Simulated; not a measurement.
# λ, α²F and ρ(T) of AlFe in the B2 ordering, part 3 of 6

Each step names its level of theory.

So far. Step 3 (Relaxation): The largest force is now zero by symmetry and the largest stress component 0.026 GPa, small enough for phonons. Step 4 (Phonons: q 2×2×2, k 6×6×6): Among the solved wavevectors the lowest mode, translations apart, is 115 cm⁻¹, so these are real on this k mesh.

The structure was built from a prototype and need not be the compound's stable phase.

### Step 5. Resistivity: q 2×2×2, k 6×6×6, scattering 8×8×8

Level of this step: DFT PBE, scalar-relativistic, plane waves, PAW.

The cheapest meshes give a first estimate and the cost of a run.

Input file input.yaml:

```yaml
crystal:
  lattice:
    - [2.8752655052, 0.0, 0.0]
    - [0.0, 2.8752655052, 0.0]
    - [0.0, 0.0, 2.8752655052]
  atoms:
    - { symbol: Al, position: [0.0, 0.0, 0.0] }
    - { symbol: Fe, position: [0.5, 0.5, 0.5], spin: 0.86 }
kpoints:
  mp_grid: { grid: [6, 6, 6] }
hamiltonian:
  xc: pbe
scf:
  occupations: { method: gaussian, width: 0.15 }
output:
  eigenvalues: true
  populations: true
magnetization:
  spin_polarized: true
phonons:
  method: dfpt
  qmesh: [2, 2, 2]
  temperatures: { t_max: 1000, t_step: 50 }
  qpath:
    path:
      - [[0.0, 0.0, 0.0], [0.0, 0.5, 0.0], [0.5, 0.5, 0.0], [0.0, 0.0, 0.0], [0.5, 0.5, 0.5], [0.0, 0.5, 0.0]]
      - [[0.5, 0.5, 0.5], [0.5, 0.5, 0.0]]
    npoints: 10
  electrical_resistivity:
    mesh: [8, 8, 8]
    temperatures: [20.0, 50.0, 77.0, 100.0, 150.0, 200.0, 300.0, 400.0, 600.0, 800.0]
  electron_occupations: "off"
```

Run with:

```
$ dft run input.yaml --threads 4 --pin off --max-ram 8192MiB --backend cpu --events-out ev --progress --plain --runs-dir out
```

Numbers of over 12 decimals in the logs are rounded to 6 here.

The log of the run:

```text
[...]
Crystal: 2 atoms, lattice volume = 23.770 Å³
Basis set: ecut = 420 eV, 461 PW (Γ), exchange–correlation on 40×40×40 points (8 copies of the dense FFT grid, shifted against one another)
Bands: 14, of which v1, the nominal top of the filled ones, is band 10 counted from 1 (9 counted from 0)
Symmetry: 48 space group operations
[...]
k-points: 20 of 216
[...]
Starting moments: Σ|m| = 0.86 μB on 1 of 2 sites
[...]
SCF 1 converged in 11 iterations: F = -5018.644510 eV  dr2 = 9.88e-10
[...]
SCF iter   6: F=-5018.644510 eV  HF=-5018.644510 eV  |F-HF|=9.09e-13  |Δ(HF+E_count)|=  9.09e-13  Δρ=6.50e-9 (↑2.06e-9 ↓6.50e-9)  dr2=7.66e-15  dr2_m=3.44e-15  M=0.727 μB ∫|m|=0.812 μB  ethr=1.00e-12  ⟨swp⟩=3.1  Hψ=1881  notcnv=0
SCF 2 converged in 6 iterations: F = -5018.644510 eV  dr2 = 7.66e-15
[...]
SCF iter   3: F=-5018.644510 eV  HF=-5018.644510 eV  |F-HF|=2.73e-12  |Δ(HF+E_count)|=  5.46e-12  Δρ=6.31e-8 (↑4.78e-8 ↓6.31e-8)  dr2=2.81e-12  dr2_m=1.52e-14  M=0.727 μB ∫|m|=0.812 μB  ethr=1.00e-12  ⟨swp⟩=1.1  Hψ=1290  notcnv=0
SCF 3 converged in 3 iterations: F = -5018.644510 eV  dr2 = 2.81e-12
[...]
SCF iter   6: F=-5018.644510 eV  HF=-5018.644510 eV  |F-HF|=1.82e-12  |Δ(HF+E_count)|=  9.09e-13  Δρ=7.92e-9 (↑1.22e-9 ↓7.92e-9)  dr2=1.54e-14  dr2_m=3.61e-15  M=0.727 μB ∫|m|=0.812 μB  ethr=1.00e-12  ⟨swp⟩=1.0  Hψ=1280  notcnv=0
SCF 4 converged in 6 iterations: F = -5018.644510 eV  dr2 = 1.54e-14
[...]
SCF converged after 6 iterations
Magnetization: 0.7273 μB (9.8636 up, 9.1364 down)
Absolute magnetization: 0.8125 μB (∫|ρ↑−ρ↓|, with the PAW one-centre terms)
[...]
Per-site moments (μB) at R_I (Å): [(-0.022921, 1.027147), (0.747948, 1.027147)]
Free energy (F): -5018.644510 eV
[...]
Internal energy: -5018.623098 eV  (E = F + TS)
E sigma→0 (E₀):  -5018.633804 eV
Entropy (-TS):   -0.021412 eV (-10.706 meV/atom)
Fermi energy:    14.021610 eV
[...]
--- Band table (eV; the first three rows and the last of 40) ---
  k-point 0 ↑: bands = [... 6 lower, 11.5481, 13.6158, 13.6158, 13.6158, 20.3593, 20.3593, 20.3593, 23.3352]
  k-point 1 ↑: bands = [... 6 lower, 11.6943, 13.3429, 13.3429, 13.6459, 17.6123, 21.0752, 21.0752, 23.1973]
  k-point 2 ↑: bands = [... 6 lower, 12.0083, 12.8774, 12.8774, 13.7067, 15.3757, 22.8641, 22.8893, 22.8893]
  k-point 19 ↓: bands = [... 6 lower, 10.8446, 15.0424, 15.0424, 17.0461, 17.0461, 17.0461, 18.2217, 20.3999]
[...]
ASR residual: 1.493e-4 → 0.000e0 eV/Å²; symmetrization residual: 2.617e-11 eV/Å²
  ASR residual per site (eV/Å²): 1.49e-4 4.25e-6
  Γ frequencies (cm⁻¹): 0.00 0.00 0.00 344.61 344.61 344.61
--- Phonons (arbitrary-q DFPT): 4 irreducible q on the 2×2×2 mesh ---
[...]
interpolated dispersion: 62 rows × 6 modes
[...]
--- Electrical resistivity: potentials and phonons of a 2×2×2 supercell ---
  scattering by harmonic phonons alone, with no dipole-dipole term; scattering by other electrons, impurities, surfaces and spin disorder is left out, and so is spin–orbit coupling
  the resistivity is that of a variational response, whose dependence on the energy is improved iteratively
  at the Fermi level of each mesh (of a tensor a third of its trace):
           mesh   spin    states/(eV spin)  plasma energy (eV)         λ      λ_tr    ħω_log (meV)
          8×8×8     up              0.2170              2.7572    0.0896    0.1190          21.178
          8×8×8   down              2.1014              4.7015    0.7663    0.7643          20.428
          4×4×4     up              0.2204              2.6797    0.1184    0.1858          22.330
          4×4×4   down              1.7963              3.4099    0.5576    0.7650          21.072
  resistivity on the deck's mesh, µΩ·cm:
     T (K)       trace/3  mesh converged            xx            yy            zz    lowest order   relaxation time
     20.00     5.6629e-3              no     5.6629e-3     5.6629e-3     5.6629e-3       1.1411e-2         8.4893e-3
     50.00     2.7510e-1              no     2.7510e-1     2.7510e-1     2.7510e-1       4.4531e-1         3.1620e-1
     77.00      1.0442e0              no      1.0442e0      1.0442e0      1.0442e0        1.4095e0          1.0543e0
    100.00      1.9768e0              no      1.9768e0      1.9768e0      1.9768e0        2.4402e0          1.8962e0
    150.00      4.2968e0              no      4.2968e0      4.2968e0      4.2968e0        4.8673e0          3.9575e0
    200.00      6.6327e0              no      6.6328e0      6.6327e0      6.6327e0        7.3007e0          6.0383e0
    300.00      1.1077e1              no      1.1077e1      1.1077e1      1.1077e1        1.2041e1          1.0025e1
    400.00      1.5343e1              no      1.5343e1      1.5343e1      1.5343e1        1.6718e1          1.3868e1
    600.00      2.3762e1              no      2.3762e1      2.3762e1      2.3761e1        2.6288e1          2.1456e1
    800.00      3.2312e1              no      3.2312e1      3.2312e1      3.2312e1        3.6627e1          2.9152e1
  mean free path at 20 K (of a tensor a third of its trace): 43379 nm by what each carries, 11012 by the Fermi surface alone
[...]
the resistivity times a path that all electrons share, by the Fermi surface of the deck's mesh alone (a third of the trace): 6.236e-16 Ω·m²
  not converged in the mesh (λ; λ_tr; the resistivity at 20 K by 60.13 %; the resistivity at 50 K by 38.28 %; the resistivity at 77 K by 69.31 %; the resistivity at 100 K by 77.00 %; the resistivity at 150 K by 80.28 %; the resistivity at 200 K by 80.49 %; the resistivity at 300 K by 80.28 %; the resistivity at 400 K by 79.86 %; the resistivity at 600 K by 78.39 %; the resistivity at 800 K by 76.23 %): between neighb [...]
  vibrations of 8 cells: unjudged by the run; compare a larger repeat
  the changes of the potential over all sites missed a rigid shift's by 0.00 % (the site terms' by 0.01 %)
  between the force constants' wavevectors the phonons are obtained by Fourier interpolation alone: phonons.electron_occupations is off
--- Löwdin populations: 2 sites ---
  site symbol       q [e]    m [muB]
     0     Al      3.1445    -0.0450
     1     Fe     15.6919     0.7737
  spilling = 0.008608 (of n_electrons = 19.000000)
```

The job ended after 23 s (4 threads of Arm Neoverse V2, shared host; peak memory 0.57 GiB; 78 s of CPU time).

This step gave:

```yaml
resistivity_at_300_k: 11.08 μΩ cm
resistivity_times_mean_free_path: 6.236, 6.236, 6.236 × 10⁻¹⁶ Ω m² (xx, yy, zz)
coupling_lambda_by_branch: 0.303, 0.207, 0.0796, 0.0562, 0.0305, 0.0275 (branches by rank of frequency)
coupling_constant_lambda_spin_up: 0.0896
coupling_constant_lambda_spin_down: 0.7663
log_mean_phonon_energy_omega_log_spin_up: 21.18 meV
log_mean_phonon_energy_omega_log_spin_down: 20.43 meV
density_of_states_at_the_fermi_level_spin_up: 0.217 states/eV a spin and cell
density_of_states_at_the_fermi_level_spin_down: 2.101 states/eV a spin and cell
transport_coupling_constant_lambda_tr_spin_up: 0.119, 0.119, 0.119 (xx, yy, zz)
transport_coupling_constant_lambda_tr_spin_down: 0.7643, 0.7643, 0.7643 (xx, yy, zz)
drude_plasma_energy_spin_up: 2.757, 2.757, 2.757 eV (xx, yy, zz)
drude_plasma_energy_spin_down: 4.701, 4.701, 4.701 eV (xx, yy, zz)
```

Some points of the scattering mesh along the symmetry lines, up to three branches each (those of largest λ), at most 39 rows; the frequencies are those of the scattering step, which can differ from the solved and plainly interpolated ones; single rows converge slowly. Mode couplings:

```
   q1     q2     q3  branch  ħω (meV)     λ_q  half width (meV)
    0  0.375      0       1     23.22   0.161             0.317
    0  0.375      0       2        24   0.047            0.0986
    0  0.375      0       4     36.24   0.229               1.1
 0.25    0.5      0       1      19.1   0.246             0.326
 0.25    0.5      0       2     19.35   0.267             0.364
 0.25    0.5      0       5     42.64  0.0442             0.292
  0.5    0.5      0       1     14.24   0.626             0.463
  0.5    0.5      0       2     14.24   0.626             0.463
  0.5    0.5      0       5     47.78  0.0233             0.194
0.125  0.125      0       1      4.57   0.604            0.0459
0.125  0.125      0       3     16.22  0.0586            0.0561
0.125  0.125      0       4     39.95   0.061             0.354
 0.25   0.25   0.25       1     19.97   0.147             0.213
 0.25   0.25   0.25       2     19.97   0.147             0.213
 0.25   0.25   0.25       3     25.24   0.206             0.478
0.375    0.5  0.375       1     23.93   0.213             0.444
0.375    0.5  0.375       2     25.05    0.21             0.479
0.375    0.5  0.375       3     28.35    0.15             0.439
0.125    0.5  0.125       1     21.93   0.185             0.324
0.125    0.5  0.125       2     23.44   0.261             0.523
0.125    0.5  0.125       6     39.52  0.0708             0.403
  0.5    0.5  0.375       1     25.54   0.201             0.477
  0.5    0.5  0.375       2     25.54   0.201             0.477
  0.5    0.5  0.375       3     28.61   0.174             0.519
  0.5    0.5      0       1     14.24   0.626             0.463
  0.5    0.5      0       2     14.24   0.626             0.463
  0.5    0.5      0       5     47.78  0.0233             0.194
```

By its own test the run is not converged in the mesh. λ = 0.703 and 11.1 μΩ cm at 300 K. The run's own test puts 80 % between its two finest meshes on the component of the resistivity at 300 K that moves most, so it is not converged. By the run's own test λ of one spin channel moves by 32 % between its two finest scattering meshes.

### Step 6. Resistivity: q 2×2×2, k 8×8×8, scattering 12×12×12

The next rung changes the k mesh of the density and its response; the scattering mesh, which samples the Fermi surface.

input.yaml, as its differences from that of step 5:

```diff
@@ -9,3 +9,3 @@
 kpoints:
-  mp_grid: { grid: [6, 6, 6] }
+  mp_grid: { grid: [8, 8, 8] }
 hamiltonian:
@@ -29,4 +29,3 @@
   electrical_resistivity:
-    mesh: [8, 8, 8]
+    mesh: [12, 12, 12]
     temperatures: [20.0, 50.0, 77.0, 100.0, 150.0, 200.0, 300.0, 400.0, 600.0, 800.0]
-  electron_occupations: "off"
```

The log of the run:

```text
[...]
Crystal: 2 atoms, lattice volume = 23.770 Å³
Basis set: ecut = 420 eV, 461 PW (Γ), exchange–correlation on 40×40×40 points (8 copies of the dense FFT grid, shifted against one another)
Bands: 14, of which v1, the nominal top of the filled ones, is band 10 counted from 1 (9 counted from 0)
Symmetry: 48 space group operations
[...]
k-points: 35 of 512
[...]
Starting moments: Σ|m| = 0.86 μB on 1 of 2 sites
[...]
SCF 1 converged in 11 iterations: F = -5018.630236 eV  dr2 = 8.86e-11
[...]
SCF iter   2: F=-5018.630236 eV  HF=-5018.630236 eV  |F-HF|=3.64e-12  |Δ(HF+E_count)|=  1.15e-10  Δρ=1.19e-7 (↑1.19e-7 ↓9.18e-8)  dr2=5.28e-12  dr2_m=7.49e-14  M=0.750 μB ∫|m|=0.856 μB  ethr=1.00e-12  ⟨swp⟩=4.9  Hψ=5578  notcnv=0
SCF 2 converged in 2 iterations: F = -5018.630236 eV  dr2 = 5.28e-12
[...]
SCF iter   2: F=-5018.630236 eV  HF=-5018.630236 eV  |F-HF|=0.00e0  |Δ(HF+E_count)|=   1.66e-9  Δρ=3.60e-8 (↑3.60e-8 ↓2.89e-8)  dr2=2.13e-13  dr2_m=4.53e-14  M=0.750 μB ∫|m|=0.856 μB  ethr=1.00e-12  ⟨swp⟩=5.9  Hψ=4113  notcnv=0
SCF 3 converged in 2 iterations: F = -5018.630236 eV  dr2 = 2.13e-13
[...]
SCF iter   2: F=-5018.630236 eV  HF=-5018.630236 eV  |F-HF|=6.37e-12  |Δ(HF+E_count)|=  1.15e-10  Δρ=1.19e-7 (↑1.19e-7 ↓9.21e-8)  dr2=5.31e-12  dr2_m=7.49e-14  M=0.750 μB ∫|m|=0.856 μB  ethr=1.00e-12  ⟨swp⟩=1.7  Hψ=3150  notcnv=0
SCF 4 converged in 2 iterations: F = -5018.630236 eV  dr2 = 5.31e-12
[...]
SCF converged after 2 iterations
Magnetization: 0.7502 μB (9.8751 up, 9.1249 down)
Absolute magnetization: 0.8560 μB (∫|ρ↑−ρ↓|, with the PAW one-centre terms)
[...]
Per-site moments (μB) at R_I (Å): [(-0.029252, 1.027147), (0.780542, 1.027147)]
Free energy (F): -5018.630236 eV
[...]
Internal energy: -5018.604038 eV  (E = F + TS)
E sigma→0 (E₀):  -5018.617137 eV
Entropy (-TS):   -0.026198 eV (-13.099 meV/atom)
Fermi energy:    14.089122 eV
[...]
--- Band table (eV; the first three rows and the last of 70) ---
  k-point 0 ↑: bands = [... 6 lower, 11.5073, 13.6647, 13.6647, 13.6647, 20.3697, 20.3697, 20.3697, 23.3278]
  k-point 1 ↑: bands = [... 6 lower, 11.5914, 13.4996, 13.4996, 13.6824, 18.4476, 20.7832, 20.7832, 23.2513]
  k-point 2 ↑: bands = [... 6 lower, 11.8040, 13.1447, 13.1447, 13.7254, 16.1918, 21.8908, 21.8908, 23.0418]
  k-point 34 ↓: bands = [... 6 lower, 10.8403, 15.1495, 15.1495, 17.0506, 17.0506, 17.0506, 18.2146, 20.3989]
[...]
ASR residual: 1.512e-4 → 0.000e0 eV/Å²; symmetrization residual: 5.049e-8 eV/Å²
  ASR residual per site (eV/Å²): 1.51e-4 8.55e-5
  Γ frequencies (cm⁻¹): 0.00 0.00 0.00 344.85 344.85 344.85
--- Phonons (arbitrary-q DFPT): 4 irreducible q on the 2×2×2 mesh ---
[...]
q = [-0.5000, -0.5000, -0.5000] (star 1, 2 solved perturbations on 75 of 512 k-point pairs; hermiticity 7.34e-13, symmetrization 2.55e-12): 219.34 219.34 219.34 342.16 342.16 342.16
[...]
interpolated dispersion: 62 rows × 6 modes
[...]
--- Electrical resistivity: potentials and phonons of a 2×2×2 supercell ---
[...]
at the Fermi level of each mesh (of a tensor a third of its trace):
[...]
12×12×12     up              0.2695              3.1414    0.1223    0.1439          17.841
       12×12×12   down              1.9286              4.4263    0.8102    0.7744          17.799
          6×6×6     up              0.1834              2.4133    0.1141    0.1619          18.680
          6×6×6   down              1.8259              4.2209    0.7969    0.8070          17.259
          3×3×3     up              0.2730              3.0761    0.1145    0.1367          22.396
          3×3×3   down              2.7915              3.8585    0.9100    1.2280          19.525
  resistivity on the deck's mesh, µΩ·cm:
[...]
20.00     1.5730e-2              no     1.5730e-2     1.5730e-2     1.5730e-2       3.5572e-2         2.3444e-2
     50.00     3.8277e-1              no     3.8277e-1     3.8277e-1     3.8277e-1       5.5191e-1         4.4169e-1
     77.00      1.2444e0              no      1.2444e0      1.2444e0      1.2444e0        1.5351e0          1.2872e0
    100.00      2.2292e0              no      2.2292e0      2.2292e0      2.2292e0        2.5607e0          2.2033e0
    150.00      4.6318e0              no      4.6318e0      4.6318e0      4.6318e0        4.9600e0          4.3939e0
    200.00      7.0517e0              no      7.0517e0      7.0517e0      7.0517e0        7.3677e0          6.5934e0
    300.00      1.1695e1              no      1.1695e1      1.1695e1      1.1695e1        1.2070e1          1.0828e1
    400.00      1.6173e1              no      1.6173e1      1.6173e1      1.6173e1        1.6703e1          1.4919e1
    600.00      2.4962e1              no      2.4962e1      2.4962e1      2.4962e1        2.6110e1          2.2948e1
    800.00      3.3754e1              no      3.3754e1      3.3754e1      3.3754e1        3.6149e1          3.0973e1
[...]
Hall coefficient in a weak field at 20 K (a third of the trace): 6.836e-10 m³/C (as a tensor it moves by 0.4 % between the two finest meshes); by each state's relaxation time: 6.642e-10 m³/C; by a constant relaxation time: 1.310e-10 m³/C
[...]
vibrations of 8 cells: unjudged by the run; compare a larger repeat
[...]
--- Löwdin populations: 2 sites ---
  site symbol       q [e]    m [muB]
     0     Al      3.1507    -0.0712
     1     Fe     15.6916     0.8174
  spilling = 0.008299 (of n_electrons = 19.000000)
```

Elapsed: 48 s, on 4 threads; peak memory 0.8 GiB; 2.8 min of CPU time.

This step gave:

```
magnetization                                     : 0.7502 μB
absolute magnetization                            : 0.8560 μB
site moments                                      : -0.02925, 0.7805 μB
zero point energy                                 : 0.09214 eV/cell
highest frequency, solved or plainly interpolated : 381.2 cm⁻¹
Debye temperature (second moment)                 : 489 K
resistivity at 300 K                              : 11.69 μΩ cm
resistivity times mean free path                  : 6.361, 6.361, 6.361 × 10⁻¹⁶ Ω m² (xx, yy, zz)
coupling λ by branch                              : 0.339, 0.205, 0.0742, 0.0525, 0.0303, 0.0249 (branches by rank of frequency)
coupling constant λ, spin up                      : 0.1223
coupling constant λ, spin down                    : 0.8102
log mean phonon energy ħω_log, spin up            : 17.84 meV
log mean phonon energy ħω_log, spin down          : 17.8 meV
density of states at the Fermi level, spin up     : 0.2695 states/eV a spin and cell
density of states at the Fermi level, spin down   : 1.929 states/eV a spin and cell
transport coupling constant λ_tr, spin up         : 0.1439, 0.1439, 0.1439 (xx, yy, zz)
```

One curve a spin channel. The Eliashberg function α²F by phonon energy:

```
phonon energy (meV)   α²F up  α²F tr up  α²F down  α²F tr down
                  2   2.8e-4     9.2e-5   0.00158       2.8e-4
                  4  0.00390    0.00160    0.0137      0.00337
                  6   0.0124    0.00970    0.0302       0.0184
                  8   0.0143     0.0109    0.0503       0.0430
                 10   0.0132    0.00868    0.0818       0.0776
                 12   0.0153     0.0116     0.150        0.151
                 14   0.0261     0.0285     0.338        0.324
                 16   0.0342     0.0410     0.338        0.343
                 18   0.0418     0.0541     0.352        0.379
                 20   0.0496     0.0709     0.376        0.381
                 22   0.0684      0.112     0.505        0.528
                 24   0.0434     0.0566     0.255        0.238
                 26   0.0713     0.0888     0.309        0.317
                 28  0.00648     0.0106     0.221        0.211
                 30  0.00208    0.00331    0.0651       0.0726
                 32   1.5e-5     1.5e-5   0.00417      0.00461
                 34   0.0135     0.0155    0.0663       0.0299
                 36    0.140      0.165     0.381        0.294
                 38   0.0521     0.0650     0.205        0.168
                 40   0.0439     0.0564     0.190        0.169
                 42   0.0382     0.0563     0.148        0.145
                 44  0.00749     0.0129     0.187        0.207
                 46  0.00127    0.00205    0.0572       0.0579
```

By its own test the run is not converged in the mesh. λ = 0.726 and 11.7 μΩ cm at 300 K, against 0.703 and 11.1 in the run with q 2×2×2, k 6×6×6, scattering 8×8×8 (+3.3 % and +5.5 %). The run's own test puts 50 % between its two finest meshes on the component of the resistivity at 300 K that moves most, more than that change.

(Part 3 of 6 ends here.)

[Logs are printed without paths, hosts, clocks, repeated set-up lines and the standing remarks that a program may print on its own settings, such as how far it seeks lower states.]

[Hosts, paths, dates, database ids (printed as entryN), source tags and the programs' standing remarks are cut or masked in the printed files.]
